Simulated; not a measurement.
**From PBE to G0W0: MoSi2N4/MoSi2N4 (MoSi2N4 type bilayer)**

How far does one-shot GW move the PBE gap of MoSi2N4/MoSi2N4 (MoSi2N4 type bilayer)?

Calculated with an electronic-structure code; PBE, then G0W0 on it, plane waves, PAW.

**1. Set-up**

The cell holds 14 atoms: 2 Mo, 8 N and 4 Si. Cell: a = 2.910 Å, b = 2.910 Å, c = 61.400 Å, α = 90.0°, β = 90.0°, γ = 120.0°. Regions: layer 1 (MoSi2N4), 7 atoms (1 Mo, 4 N and 2 Si); layer 2 (MoSi2N4), 7 atoms (1 Mo, 4 N and 2 Si). Vacuum lies along c.

As a file:

```xyz
14
Lattice="2.9100 0.0000 0.0000 -1.4550 2.5201 0.0000 0.0000 0.0000 61.4000" Properties=species:S:1:pos:R:3
Mo    0.0000    0.0000   25.6500
N     0.0000    1.6801   26.9000
N     0.0000    1.6801   24.4000
Si    0.0000    1.6801   28.6500
Si    0.0000    1.6801   22.6500
N     1.4550    0.8400   29.1500
N     1.4550    0.8400   22.1500
Mo    0.0000    1.6801   35.7500
N     0.0000    0.0000   37.0000
N     0.0000    0.0000   34.5000
Si    0.0000    0.0000   38.7500
Si    0.0000    0.0000   32.7500
N     1.4550    0.8400   39.2500
N     1.4550    0.8400   32.2500
```

The start is a generated structure, not a measured one. At the settings of the band run the largest force is still 0.13 eV/Å. The Coulomb interaction is cut off across the vacuum.

**2. Relaxing the structure**

The structure is relaxed first.

This step: DFT, PBE-D3(BJ), plane waves, PAW; PAW set soft_1.

input.yaml reads:

```yaml
crystal:
  lattice:
    - [2.91, 0.0, 0.0]
    - [-1.455, 2.520133925, 0.0]
    - [0.0, 0.0, 61.4]
  atoms:
    - { symbol: Mo, position: [0.0, 0.0, 0.417752443] }
    - { symbol: "N", position: [0.3333333333, 0.6666666667, 0.4381107492] }
    - { symbol: "N", position: [0.3333333333, 0.6666666667, 0.3973941368] }
    - { symbol: Si, position: [0.3333333333, 0.6666666667, 0.4666123779] }
    - { symbol: Si, position: [0.3333333333, 0.6666666667, 0.3688925081] }
    - { symbol: "N", position: [0.6666666667, 0.3333333333, 0.4747557003] }
    - { symbol: "N", position: [0.6666666667, 0.3333333333, 0.3607491857] }
    - { symbol: Mo, position: [0.3333333333, 0.6666666667, 0.582247557] }
    - { symbol: "N", position: [0.0, 0.0, 0.6026058632] }
    - { symbol: "N", position: [0.0, 0.0, 0.5618892508] }
    - { symbol: Si, position: [0.0, 0.0, 0.6311074919] }
    - { symbol: Si, position: [0.0, 0.0, 0.5333876221] }
    - { symbol: "N", position: [0.6666666667, 0.3333333333, 0.6392508143] }
    - { symbol: "N", position: [0.6666666667, 0.3333333333, 0.5252442997] }
  periodic: [true, true, false]
kpoints:
  mp_grid: { grid: [9, 9, 1] }
hamiltonian:
  xc: pbe
  dispersion: d3bj
  pseudopotentials: { kind: paw, paw: { folder: soft_1 } }
scf:
  occupations: { method: fermi_dirac, width: 0.02 }
relax:
  f_tol: 0.01
  max_steps: 100
  cell: {}
```

On the command line:

```
dft run input.yaml --threads 8 --pin off --max-ram 17510MiB --backend cpu --events-out ev --progress --plain --runs-dir out
```

Numbers of over 12 decimals in the logs are rounded to 6 here.

The log of the run:

```text
Engine: dft, aarch64-unknown-linux-gnu
Pseudopotentials: kind: paw
Pseudopotential: Mo, paw, valence charge 14, recommended cutoff 420 eV (normal), soft_1/Mo.paw
Pseudopotential: N, paw, valence charge 5, recommended cutoff 420 eV (normal), soft_1/N.paw
Pseudopotential: Si, paw, valence charge 4, recommended cutoff 420 eV (normal), soft_1/Si.paw
Functional definition: PBE
  parameter kappa = 0.804
  parameter beta = 0.066725
  exchange = pbe_x(kappa = kappa, mu = beta*pi^2/3)
  correlation = pbe_c(beta = beta)
Crystal: 14 atoms, lattice volume = 450.282 Å³
Basis set: ecut = 420 eV, 8761 PW (Γ), exchange–correlation on 40×40×864 points (8 copies of the dense FFT grid, shifted against one another)
Bands: 56, of which v1, the nominal top of the filled ones, is band 42 counted from 1 (41 counted from 0)
Symmetry: 12 space group operations
Space group: P-3m1 (ITA 164), of the structure as read, at distance tolerance 7.7e-5 Å
k-points: 12 of 81
Non-local potential: Mo, projectors of the file, l = 0: 3, l = 1: 2, l = 2: 2, l = 3: 1
Non-local potential: N, projectors of the file, l = 0: 2, l = 1: 2, l = 2: 1
Non-local potential: Si, projectors of the file, l = 0: 2, l = 1: 2, l = 2: 1
PAW form: soft (Blöchl's): semilocal exchange-correlation on the pseudo side does not see the compensation charge
PAW one-centre angular grid: Mo, 590 points (default); XC on 64 Gauss nodes
PAW one-centre angular grid: N, 110 points (default); XC on 64 Gauss nodes
PAW one-centre angular grid: Si, 110 points (default); XC on 64 Gauss nodes
Initial density: superposition of atomic densities (neutral atoms: chi_scale 0, normalization atom)
Initial wavefunctions: pseudopotential atomic-orbital guess
Functional: x = pbe(κ = 0.804, μ = 0.219515), c = pbe(β = 0.066725)
SCF iter   1: F=—  HF=-15563.516249 eV  |F-HF|=—  |Δ(HF+E_count)|=         —  Δρ=1.17e-1  dr2=7.35e1  ethr=3.10e-3  ⟨swp⟩=13.5  Hψ=5217  notcnv=0  defer=18
preconditioner: auto → Resta (q_TF=auto, 2.062 Å⁻¹)  ε∞=2.1  [insulator: Δε(μ)=1.902 eV  Ē_g=13.573 eV  σ=0.020 eV  W_gap=1.00  n_scr=40 (ndim 8)  ℏωp=14.4 eV  f_vac=0.661  D(μ)=0.00/eV (n_scr^D=0)  ε∞_Penn≈2.1  vacuum switching on, ρ_ref=1.3e-2 e/Å³]
SCF iter   2: F=—  HF=-15549.093624 eV  |F-HF|=—  |Δ(HF+E_count)|=    1.44e1  Δρ=7.22e-2  dr2=3.62e1  ethr=3.10e-3  ⟨swp⟩=6.4  Hψ=2570  notcnv=0  defer=80
SCF iter   3: F=—  HF=-15544.617154 eV  |F-HF|=—  |Δ(HF+E_count)|=    4.48e0  Δρ=2.59e-2  dr2=3.51e0  ethr=3.10e-3  ⟨swp⟩=4.9  Hψ=1864  notcnv=0  defer=86
SCF iter   4: F=—  HF=-15544.022112 eV  |F-HF|=—  |Δ(HF+E_count)|=   5.95e-1  Δρ=1.15e-2  dr2=3.62e-1  ethr=3.10e-3  ⟨swp⟩=2.8  Hψ=1032  notcnv=0  defer=88
SCF iter   5: F=—  HF=-15544.069099 eV  |F-HF|=—  |Δ(HF+E_count)|=   4.70e-2  Δρ=5.21e-3  dr2=1.73e-1  ethr=4.31e-4  ⟨swp⟩=3.2  Hψ=1416  notcnv=0  defer=88
SCF iter   6: F=—  HF=-15544.042732 eV  |F-HF|=—  |Δ(HF+E_count)|=   2.64e-2  Δρ=2.26e-3  dr2=3.66e-2  ethr=2.06e-4  ⟨swp⟩=2.9  Hψ=1166  notcnv=0  defer=88
SCF iter   7: F=—  HF=-15544.044011 eV  |F-HF|=—  |Δ(HF+E_count)|=   1.28e-3  Δρ=1.19e-3  dr2=3.06e-2  ethr=4.36e-5  ⟨swp⟩=4.3  Hψ=1462  notcnv=0  defer=88
SCF iter   8: F=—  HF=-15544.040490 eV  |F-HF|=—  |Δ(HF+E_count)|=   3.52e-3  Δρ=3.88e-4  dr2=1.87e-3  ethr=3.64e-5  ⟨swp⟩=3.6  Hψ=1120  notcnv=0  defer=88
SCF iter   9: F=—  HF=-15544.040564 eV  |F-HF|=—  |Δ(HF+E_count)|=   7.46e-5  Δρ=1.67e-4  dr2=2.16e-4  ethr=2.23e-6  ⟨swp⟩=3.5  Hψ=1496  notcnv=0  defer=88
SCF iter  10: F=—  HF=-15544.040533 eV  |F-HF|=—  |Δ(HF+E_count)|=   3.17e-5  Δρ=7.91e-5  dr2=4.29e-5  ethr=2.57e-7  ⟨swp⟩=2.9  Hψ=1125  notcnv=0  defer=88
SCF iter  11: F=—  HF=-15544.040594 eV  |F-HF|=—  |Δ(HF+E_count)|=   6.15e-5  Δρ=2.72e-5  dr2=3.36e-6  ethr=5.11e-8  ⟨swp⟩=3.9  Hψ=1507  notcnv=0  defer=88
SCF iter  12: F=—  HF=-15544.040594 eV  |F-HF|=—  |Δ(HF+E_count)|=   3.33e-7  Δρ=4.76e-6  dr2=1.02e-7  ethr=4.00e-9  ⟨swp⟩=3.4  Hψ=1363  notcnv=0  defer=88
SCF iter  13: F=-15544.040594 eV  HF=-15544.040594 eV  |F-HF|=1.69e-8  |Δ(HF+E_count)|=   3.66e-8  Δρ=2.38e-6  dr2=2.88e-8  ethr=1.19e-10  ⟨swp⟩=7.3  Hψ=3285  notcnv=0
SCF 1 converged in 13 iterations: F = -15544.040594 eV  dr2 = 2.88e-8
  greatest PAW one-centre occupation: 0.999 electrons in one spin orbital (limit 2), on the Mo atom at site 7 (counted from 0), in its partial waves of l = 0
relax step   1: F+E_penalty+E_count = -15544.04059390 eV  Δ(F+E_penalty+E_count) = +0.000e0 eV  max|allowed force component| = 3.540e-1 eV/Å  Δτ_max = 0.0000 Å  P = -8.963 N/m  Ω = 450.282 Å³  fix = [c, alpha, beta]  reactions: c +0.000 N/m  (13 SCF iters, dr2 threshold 1.00e-7 eV, accepted)
[... from here on, the SCF cycles and remarks between the steps are left out ...]
relax step   2: F+E_penalty+E_count = -15544.08874803 eV  Δ(F+E_penalty+E_count) = -4.815e-2 eV  max|allowed force component| = 2.310e-1 eV/Å  Δτ_max = 0.1948 Å  P = -2.009 N/m  Ω = 446.766 Å³  energy of the carried Pulay correction = +1.859e-3 eV  fix = [c, alpha, beta]  reactions: c -0.000 N/m  (10 SCF iters, dr2 threshold 1.40e-6 eV, accepted)
relax step   3: F+E_penalty+E_count = -15544.09523436 eV  Δ(F+E_penalty+E_count) = -6.486e-3 eV  max|allowed force component| = 7.178e-2 eV/Å  Δτ_max = 0.0310 Å  P = -0.306 N/m  Ω = 445.307 Å³  energy of the carried Pulay correction = +2.634e-3 eV  fix = [c, alpha, beta]  reactions: c -0.000 N/m  (8 SCF iters, dr2 threshold 1.40e-6 eV, accepted)
relax step   4: F+E_penalty+E_count = -15544.09428553 eV  Δ(F+E_penalty+E_count) = +9.488e-4 eV  max|allowed force component| = 1.734e-1 eV/Å  Δτ_max = 0.0256 Å  P = -0.434 N/m  Ω = 445.413 Å³  energy of the carried Pulay correction = +2.578e-3 eV  fix = [c, alpha, beta]  (8 SCF iters, dr2 threshold 3.22e-7 eV, rejected (line search))
relax step   5: F+E_penalty+E_count = -15544.09599283 eV  Δ(F+E_penalty+E_count) = -7.585e-4 eV  max|allowed force component| = 4.938e-3 eV/Å  Δτ_max = 0.0125 Å  P = -0.009 N/m  Ω = 445.086 Å³  energy of the carried Pulay correction = +2.752e-3 eV  fix = [c, alpha, beta]  reactions: c -0.000 N/m  (12 SCF iters, accepted)
relax step   6: F+E_penalty+E_count = -15544.09625773 eV  Δ(F+E_penalty+E_count) = -2.649e-4 eV  max|allowed force component| = 1.535e-2 eV/Å  Δτ_max = 0.0169 Å  P = +0.049 N/m  Ω = 445.040 Å³  energy of the carried Pulay correction = +2.776e-3 eV  fix = [c, alpha, beta]  reactions: c +0.000 N/m  (13 SCF iters, accepted)
relax step   7: F+E_penalty+E_count = -15544.09625227 eV  Δ(F+E_penalty+E_count) = +5.457e-6 eV  max|allowed force component| = 3.167e-3 eV/Å  Δτ_max = 0.0038 Å  P = +0.003 N/m  Ω = 445.084 Å³  energy of the carried Pulay correction = +2.753e-3 eV  fix = [c, alpha, beta]  reactions: c +0.000 N/m  (7 SCF iters, dr2 threshold 1.47e-8 eV, accepted)
relax step   8: F+E_penalty+E_count = -15544.09374807 eV  Δ(F+E_penalty+E_count) = +2.504e-3 eV  max|allowed force component| = 3.233e-3 eV/Å  Δτ_max = 0.0000 Å  P = -0.075 N/m  Ω = 445.084 Å³  fix = [c, alpha, beta]  reactions: c -0.000 N/m  stress off target by 7.52e-2 N/m on what of the cell is left free  SCF on the basis re-selected at this cell (its energy is not comparable with the rows above)  (8 SCF iters)
relax step   9: F+E_penalty+E_count = -15544.09377034 eV  Δ(F+E_penalty+E_count) = -2.227e-5 eV  max|allowed force component| = 8.242e-4 eV/Å  Δτ_max = 0.0001 Å  P = -0.007 N/m  Ω = 445.046 Å³  energy of the carried Pulay correction = +2.042e-5 eV  fix = [c, alpha, beta]  reactions: c -0.000 N/m  (6 SCF iters, dr2 threshold 1.93e-9 eV, accepted)
relax step  10: F+E_penalty+E_count = -15544.09372995 eV  Δ(F+E_penalty+E_count) = +4.038e-5 eV  max|allowed force component| = 8.245e-4 eV/Å  Δτ_max = 0.0000 Å  P = -0.007 N/m  Ω = 445.046 Å³  fix = [c, alpha, beta]  reactions: c -0.000 N/m  stress off target by 7.35e-3 N/m on what of the cell is left free  SCF on the basis re-selected at this cell (its energy is not comparable with the rows above)  (8 SCF iters)
basis re-selected at this cell: Δ(F+E_penalty+E_count) = +4.038e-5 eV, ΔP = -0.000 N/m vs the last step (what re-selecting the basis moved, of the pressure what is left beyond the Pulay correction that the steps carried, after the strain that the cell walked since its last selection, with what the two solves' SCF thresholds leave and, on support functions, any second-order correction that the steps lacked; it is no m [...]
SCF converged after 8 iterations
Free energy (F): -15544.093730 eV
Harris-Foulkes:  -15544.093730 eV  (|F-HF|=3.55e-10)
Internal energy: -15544.093730 eV  (E = F + TS)
E sigma→0 (E₀):  -15544.093730 eV
Fermi energy:    -4.483705 eV
--- Per-component energies (eV) ---
  E_band       = -1629.439746
  E_kinetic    = 2075.250135
  E_local      = -785209.231109  (includes V_loc(G=0)·N_el)
  E_nonlocal   = 656.477149
  E_hartree    = 391291.274403
  E_xc         = -1064.068930
  E_vxc        = -1247.011250  (∫ρ·V_xc dr)
  E_paw        = -9494.513584  (= ΣΔE_a)
  E_vpaw       = -487.481110  (= ΣTr[D̂ρ^β])
  E_aug_tail   = 0.007224  (compensation charges beyond the density's cutoff)
  E_ewald      = 386204.621266
  E_disp       = -3.910284  (pairwise vdW)
  E_smearing   = -0.000000  (= −TS)
  E_closure    = -0.000000  (closes the sum)
  Σ components = -15544.093730   (vs F -15544.093730, Δ=0.00e0)
--- Forces (eV/Å), atoms counted from 1 ---
  atom   1  Mo     0.00000000     0.00000000    -0.00006678
  atom   2  N     -0.00000000     0.00000000    -0.00042530
  atom   3  N     -0.00000000     0.00000000     0.00030368
  atom   4  Si     0.00000000     0.00000000     0.00082447
  atom   5  Si     0.00000000     0.00000000    -0.00013044
  atom   6  N      0.00000000    -0.00000000    -0.00061907
  atom   7  N      0.00000000    -0.00000000     0.00008282
  atom   8  Mo     0.00000000    -0.00000000     0.00006678
  atom   9  N      0.00000000    -0.00000000    -0.00030368
  atom  10  N      0.00000000    -0.00000000     0.00042530
  atom  11  Si     0.00000000    -0.00000000     0.00013044
  atom  12  Si     0.00000000    -0.00000000    -0.00082447
  atom  13  N     -0.00000000     0.00000000    -0.00008282
  atom  14  N     -0.00000000     0.00000000     0.00061907
  max |Σ_I F_I| component: 7.40e-17 eV/Å
--- 2D stress c σ (N/m, compression-positive) ---
       -0.007348      -0.000000      -0.000000
        0.000000      -0.007348      -0.000000
       -0.000000      -0.000000      -0.000000
  P = ½ c Tr σ = -0.0073 N/m
--- Relaxed structure (8 steps of the walk, 7 accepted, 2 SCFs on fresh bases) ---
  F+E_penalty+E_count = -15544.09372995 eV   max|allowed force component| = 8.245e-4 eV/Å   (the final SCF, on the basis selected at the relaxed cell)
  cell:  # Å, volume = 445.0457 Å³
    - [2.893029, 0.0, 0]
    - [-1.446514, 2.505437, 0]
    - [0, 0, 61.4]
  atoms:
    - { symbol: Mo, position: [-2.907726969254438e-17, -3.870675509668483e-18, 0.415808] }
    - { symbol: N, position: [0.333333, 0.666667, 0.436051] }
    - { symbol: N, position: [0.333333, 0.666667, 0.395557] }
    - { symbol: Si, position: [0.333333, 0.666667, 0.464376] }
    - { symbol: Si, position: [0.333333, 0.666667, 0.367219] }
    - { symbol: N, position: [0.666667, 0.333333, 0.472663] }
    - { symbol: N, position: [0.666667, 0.333333, 0.358896] }
    - { symbol: Mo, position: [0.333333, 0.666667, 0.584192] }
    - { symbol: N, position: [-2.907726969254443e-17, -3.870675509668569e-18, 0.604443] }
    - { symbol: N, position: [-2.90772696925444e-17, -3.870675509668543e-18, 0.563949] }
    - { symbol: Si, position: [-2.9077269692544415e-17, -3.8706755096685775e-18, 0.632781] }
    - { symbol: Si, position: [-2.907726969254441e-17, -3.870675509668576e-18, 0.535624] }
    - { symbol: N, position: [0.666667, 0.333333, 0.641104] }
    - { symbol: N, position: [0.666667, 0.333333, 0.527337] }
```

The job ended after 28 s (8 threads of Arm Neoverse V2, shared host; peak memory 1.5 GiB; 3.5 min of CPU time).

Step by step:

```csv
step,energy less that of the first step (eV),largest force component (eV/Å),volume (Å³)
1,0.0000,0.3540,450.28
2,-0.0482,0.2310,446.77
3,-0.0546,0.0718,445.31
4,-0.0537,0.1734,445.41
5,-0.0554,0.0049,445.09
6,-0.0557,0.0153,445.04
7,-0.0557,0.0032,445.08
8*,-0.0532,0.0032,445.08
9,-0.0532,0.0008,445.05
10*,-0.0531,0.0008,445.05
```

Relaxation steps marked * repeat the geometry before them on a plane-wave basis chosen anew for their cell, so energy and pressure can jump there. Relaxation step 4 was tried and not accepted.

The run keeps the 12 symmetry operations that it works with, so distortions that break them were not tested.

```csv
cell as run,before,after,change
a (Å),2.910,2.893,-0.6 %
b (Å),2.910,2.893,-0.6 %
```

The atoms that moved most (Å, along periodic axes as changes of fractional coordinates times the final cell, across vacuum about the mean position):

```csv
atom,dx,dy,dz,length
Si12,0.000,0.000,0.137,0.137
Si4,0.000,0.000,-0.137,0.137
N6,0.000,0.000,-0.129,0.129
N14,0.000,0.000,0.129,0.129
N10,0.000,0.000,0.126,0.126
N2,0.000,0.000,-0.126,0.126
Mo8,0.000,0.000,0.119,0.119
Mo1,0.000,0.000,-0.119,0.119
```

The relaxed structure:

```cif
data_structure
_symmetry_space_group_name_H-M 'P 1'
_symmetry_Int_Tables_number 1
_cell_length_a 2.8930
_cell_length_b 2.8930
_cell_length_c 61.4000
_cell_angle_alpha 90.000
_cell_angle_beta 90.000
_cell_angle_gamma 120.000
_cell_volume 445.05
loop_
_atom_site_label
_atom_site_type_symbol
_atom_site_fract_x
_atom_site_fract_y
_atom_site_fract_z
_atom_site_occupancy
Mo1 Mo 0.00000 0.00000 0.41581 1
N2 N 0.33333 0.66667 0.43605 1
N3 N 0.33333 0.66667 0.39556 1
Si4 Si 0.33333 0.66667 0.46438 1
Si5 Si 0.33333 0.66667 0.36722 1
N6 N 0.66667 0.33333 0.47266 1
N7 N 0.66667 0.33333 0.35890 1
Mo8 Mo 0.33333 0.66667 0.58419 1
N9 N 0.00000 0.00000 0.60444 1
N10 N 0.00000 0.00000 0.56395 1
Si11 Si 0.00000 0.00000 0.63278 1
Si12 Si 0.00000 0.00000 0.53562 1
N13 N 0.66667 0.33333 0.64110 1
N14 N 0.66667 0.33333 0.52734 1
```

(Continued in part 2 of 3.)

[Paths, hosts, dates, memory and timing lines, banners, echoed tables and standing remarks are left out of the program output.]

[Logs are printed without paths, hosts, clocks, repeated set-up lines and the standing remarks that a program may print on its own settings, such as how far it seeks lower states.]

[Runs of the session that timed out or met a known fault of the program may be left out.]

[Cells called generated may have been cut or substituted from an entry of the Crystallography Open Database or the Materials Project.]

[Hosts, paths, dates, database ids (printed as entryN), source tags and the programs' standing remarks are cut or masked in the printed files.]
